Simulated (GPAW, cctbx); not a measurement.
## Li2SnP2: deformation density and structure factors from DFT

Aim: compute the bonding part of the density of Li2SnP2, find which reflections carry it, and see how it biases an ordinary refinement.

The cell comes from substitution in a known structure type and wasn't matched to any measured phase. All numbers below are calculated.

## Step 1: Relax the structure

The density hangs on the geometry, so cell and atoms are relaxed first, with the symmetry held. The cutoff is set higher than for the density because stress converges slowly with plane waves.

Settings: GPAW 26.7.0, PBE, 670 eV, 5×5×3 k-points (along the axes of the calculation cell), Fermi–Dirac width 0.1 eV, BFGS to 0.03 eV/Å.

```text
cell
1.0
     4.099000000    0.000000000    0.000000000
    -2.049500000    3.549838130    0.000000000
     0.000000000    0.000000000    6.424000000
Sn P Li
1 2 2
Direct
0.000000000 0.000000000 0.000000000
0.333333333 0.666666667 0.237500000
0.666666667 0.333333333 0.762500000
0.333333333 0.666666667 0.624600000
0.666666667 0.333333333 0.375400000
```

```console
$ OMP_NUM_THREADS=1 mpirun -n 4 gpaw python run.py > gpaw.log
```

```text
BFGS:    0      -19.951010        0.437403
BFGS:    1      -19.960368        0.390894
BFGS:    2      -20.013150        0.289475
BFGS:    3      -20.016296        0.272667
...
BFGS:   10      -20.066328        0.059074
BFGS:   11      -20.067096        0.037379
BFGS:   12      -20.067332        0.014522
cell  3.9587 3.9587 6.7027  90.00 90.00 120.00
volume 90.967 A^3, largest force 0.014 eV/A, largest stress 0.10 GPa
```

After 12 steps the volume has changed by -2.7 % and the energy by -0.116 eV; the largest stress left is 0.10 GPa. It took 41 s on 4 cores of AMD EPYC 9R14 (Zen 4) (shared host), peak memory 1 GiB.

Relaxed structure: P-3m1 (no. 164), a = 3.9587 Å, b = 3.9587 Å, c = 6.7027 Å, α = 90.00°, β = 90.00°, γ = 120.00°.

| atom | mult. | x | y | z |
| --- | --- | --- | --- | --- |
| Sn1 | 1 | 0 | 0 | 0 |
| P1 | 2 | 1/3 | 2/3 | 0.2265 |
| Li1 | 2 | 1/3 | 2/3 | 0.6160 |

## Step 2: The all-electron density

X-rays see the whole electron density, so the PAW density is rebuilt with its core regions. Subtracting spherical free atoms from the same code cancels the cores and leaves the deformation density Δρ, the part due to bonding.

Settings: PBE, 550 eV, 7×7×4 k-points (along the axes of the calculation cell), Fermi–Dirac width 0.1 eV; primitive cell of 5 atoms.

```console
$ OMP_NUM_THREADS=1 mpirun -n 4 gpaw python run.py > gpaw.log
```

```text
|iter:   1|       0s |  -21.246102 | +0.02 |       |
|iter:   2|       1s |  -20.877655 | -1.96 | -1.02 |
|iter:   3|       1s |  -20.081732 | -1.40 | -1.07 |
...
|iter:   7|       3s |  -20.086915c| -5.76 | -3.22 |
|iter:   8|       3s |  -20.086927c| -6.72 | -3.78 |
|iter:   9|       4s |  -20.086929c| -7.59c| -4.32c|
```

```text
grid (48, 48, 80)  electrons 86.000  moved by bonding 0.839 e
deformation density beyond 0.5 A of the nuclei: max 0.083, min -0.078 e/A^3
atom        x       y       z   Voronoi charge  moment
Sn1    0.0000  0.0000  0.0000      0.372       0.00
P 2    0.3333  0.6667  0.2265     -0.281       0.00
P 3    0.6667  0.3333  0.7735     -0.281       0.00
Li4    0.3333  0.6667  0.6160      0.095       0.00
Li5    0.6667  0.3333  0.3840      0.095       0.00
mean inner potential of superposed free atoms 15.058 V
total magnetic moment 0.000 muB
```

Deformation density in a plane through the shortest contact of the P atom at the origin, in 0.01 e/Å³ (clipped at ±99); x from -1.6 to 4.1 Å, y from 2.4 down to -2.4 Å:

```text
  2   0   .   .  -1  -2  -2  -2  -2  -2  -2  -2  -2  -1  -1  -1
  1   0   0   0   0  -1  -2  -2  -2  -2  -2  -2  -1  -1   0   .
  0  -1   0   1   1   1   0  -1  -2  -2  -2  -2  -1   0   0   0
 -1   0   1   3   3   3   2   0  -1  -2  -2  -1  -1   0   0  -1
  0   2   2   2   1   2   3   2   0  -1  -1  -1   0   0  -1  -1
  1   5   4  -2   .  -2   2   3   2   0  -1   .  -1  -1  -1  -2
  2   8   6  -2   .   .  -1   3   2   0   .   .  -1  -1  -2  -2
  1   6   5  -2   .  -2   0   2   1   0  -1   .   0  -1  -2  -2
 -1   2   3   2   4   5   4   2   0  -1   0   1   1   1   0  -1
 -2  -1   1   3   7   8   4   1   0   0   1   2   3   3   2   0
 -1  -1  -1   0   2   2  -1  -2  -1   1   2   2   2   3   3   2
  0   0  -2  -4  -6  -4  -6  -6   0   4   4  -1  -4  -2   2   3
  1   2  -1  -6  -3   1  -1  -5   1   7   6  -1   .   .  -2   3
```

Atoms in or within 0.15 Å of the plane: P (0.0, 0.0), Li (2.5, 0.0) Å. Dots mark points within about 0.45 Å of a nucleus; large values next to them are atomic features.

P gains most (-0.28 e) and Sn loses most (+0.37 e); P is the most electronegative element, but the order of the others doesn't follow electronegativity. Such charges fall far short of formal ones, since overlapping free atoms already put density on their neighbours. Along the shortest contact from the P atom at the map's origin, P–Li at 2.52 Å, Δρ is +0.03 e/Å³ at the midpoint and highest, +0.03, 1.13 Å from P (points within 0.5 Å of a nucleus left out): little piles up between the atoms. At the midpoints of other shortest contacts it is +0.07 (Sn–P, 2.74 Å) and 0.00 (Li–Li, 2.76 Å) e/Å³. Point values carry grid noise of about 0.01 e/Å³. The run needed 9 iterations, 9.9 s.

## Step 3: Structure factors

The Fourier components of Δρ, added to those of the free atoms, give the static X-ray structure factors; the Mott–Bethe relation turns them into the Fourier components V of the potential that fast electrons feel.

```text
static structure factors of the conventional cell: F in electrons, V (Mott-Bethe) in volts
   h  k  l      d  |F| table  |F| free   |F| DFT   change   |V| free  |V| DFT  change %
   0  0  1  6.7027    48.210    48.224    48.070   -0.154     3.890    4.239      9.0
   1  0  0  3.4283    29.893    29.892    29.548   -0.344     1.248    1.452     16.3
   0  0  2  3.3514    21.499    21.475    21.066   -0.408     0.287    0.518     80.5
   1  0  1  3.0522    25.067    25.030    24.797   -0.233     1.296    1.405      8.4
   1  0 -1  3.0522    59.311    59.359    59.611    0.252     6.059    5.941     -2.0
   1  0  2  2.3965    41.224    41.239    41.175   -0.064     2.904    2.923      0.6
   1  0 -2  2.3965    57.377    57.393    57.347   -0.047     5.599    5.613      0.2
   0  0  3  2.2342    32.447    32.414    32.353   -0.061     2.056    2.071      0.8
   1  1  0  1.9793    59.140    59.137    58.961   -0.176     5.303    5.338      0.7
   1  1  1  1.8983    37.031    37.029    36.937   -0.091     2.345    2.361      0.7
   1  0  3  1.8718    55.916    55.913    55.682   -0.231     4.679    4.720      0.9
   1  0 -3  1.8718    23.078    23.063    23.223    0.160     0.694    0.666     -4.1
   2  0  0  1.7142    24.984    24.965    25.007    0.042     1.042    1.035     -0.6
   1  1  2  1.7043    18.865    18.831    19.000    0.168     0.461    0.436     -5.3
```

The largest X-ray change is -0.41 e on 002, 1.9 % of |F|. For electrons V goes as (Z − F)/g², so a change of F counts against Z − F, which is small at low angle and wherever the atoms' terms cancel: |V| of 002 moves by +80.5 % (0.29 to 0.52 V) against -1.9 % in |F|. The last three rows still change by up to 0.17 e; the table stops while the angles are still low. The tabulated Hartree–Fock atoms differ from the free DFT atoms by up to 0.05 e, so the choice of reference atom matters too.

## Step 4: The functional ladder

The same geometry is run with other functionals, to see whether the bonding signal is larger than the spread between approximations. Free atoms are LDA for LDA and PBE otherwise. Any other changed setting is in the row's label.

```csv
run,ΔF 002 (e),ΔF 100 (e),ΔF 1 0 -1 (e),q(P) (e),moved (e),time
PBE,-0.408,-0.344,+0.252,-0.281,0.839,9.9 s
LDA,-0.376,-0.328,+0.235,-0.255,0.786,10 s
revPBE,-0.423,-0.349,+0.260,-0.297,0.886,11 s
```

At the base's settings ΔF(002) spans -0.423 to -0.376 e, a spread of 12 % of the PBE value; over the three listed reflections the spread is at most 12 %, so sign and size hold across the functionals. Times are from shared hosts.

## Step 5: What a spherical-atom refinement makes of it

Routine crystallography fits spherical atoms. To see the bias, intensities are simulated from tabulated atoms plus the DFT change ΔF, so that bonding alone can misfit (5900 reflections of the full sphere, merged to the counts below, to 0.4 Å, 1.5 % proportional noise plus counting noise, assumed isotropic U as listed, Δρ smeared by the mean U) and refined with cctbx over different ranges.

| range | data | R1 | GooF | U Sn1 (true 0.0039) | U P1 (true 0.0059) | U Li1 (true 0.0082) | largest shift (Å) | Δρ max, min (e/Å³) |
| --- | --- | --- | --- | --- | --- | --- | --- | --- |
| all data | 611 | 0.0032 | 0.92 | 0.0039 | 0.0059 | 0.0082 | 0.0014 | 0.26, -0.23 |
| low resolution, d > 0.84 | 82 | 0.0034 | 1.22 | 0.0038 | 0.0058 | 0.0083 | 0.0008 | 0.12, -0.14 |
| high order, d < 0.75 | 501 | 0.0031 | 0.86 | 0.0039 | 0.0059 | 0.0081 | 0.0014 | 0.21, -0.14 |
| occupancies free, d > 0.7 | 133 | 0.0033 | 1.11 | 0.0039 | 0.0058 | 0.0089 | 0.0022 | 0.15, -0.14 |

With all data GooF is 0.92, so at this noise the bonding hardly shows; the top residual peak lies 1.25 Å from P and 2.30 Å from Sn. No U is off by more than 3 s.u. at low resolution. With Sn1 held at 1 and the scale free, the other occupancies refine to P1 0.998(0.002) and Li1 1.011(0.013), within three s.u. of full.

## Step 6: Answer

Bonding moves 0.84 e in the primitive cell of Li2SnP2 and changes the structure factors of the conventional cell in the table above by at most 0.41 e (002, 1.9 %). The shortest bond, P–Li, has Δρ = +0.03 e/Å³ at its midpoint. At the base's settings ΔF(002) spans -0.423 to -0.376 e, a spread of 12 % of the PBE value; over the three listed reflections the spread is at most 12 %, so sign and size hold across the functionals. With all data GooF is 0.92, so at this noise the bonding hardly shows. Limits: static density, frozen cores, no spin–orbit coupling.

[Outputs are excerpts: Python notices, other lines and further rows are left out; steps that failed or that the build refused (PBEsol, TPSS) are not shown.]

[Logs are printed without paths, hosts, clocks, repeated set-up lines and the standing remarks that a program may print on its own settings, such as how far it seeks lower states.]
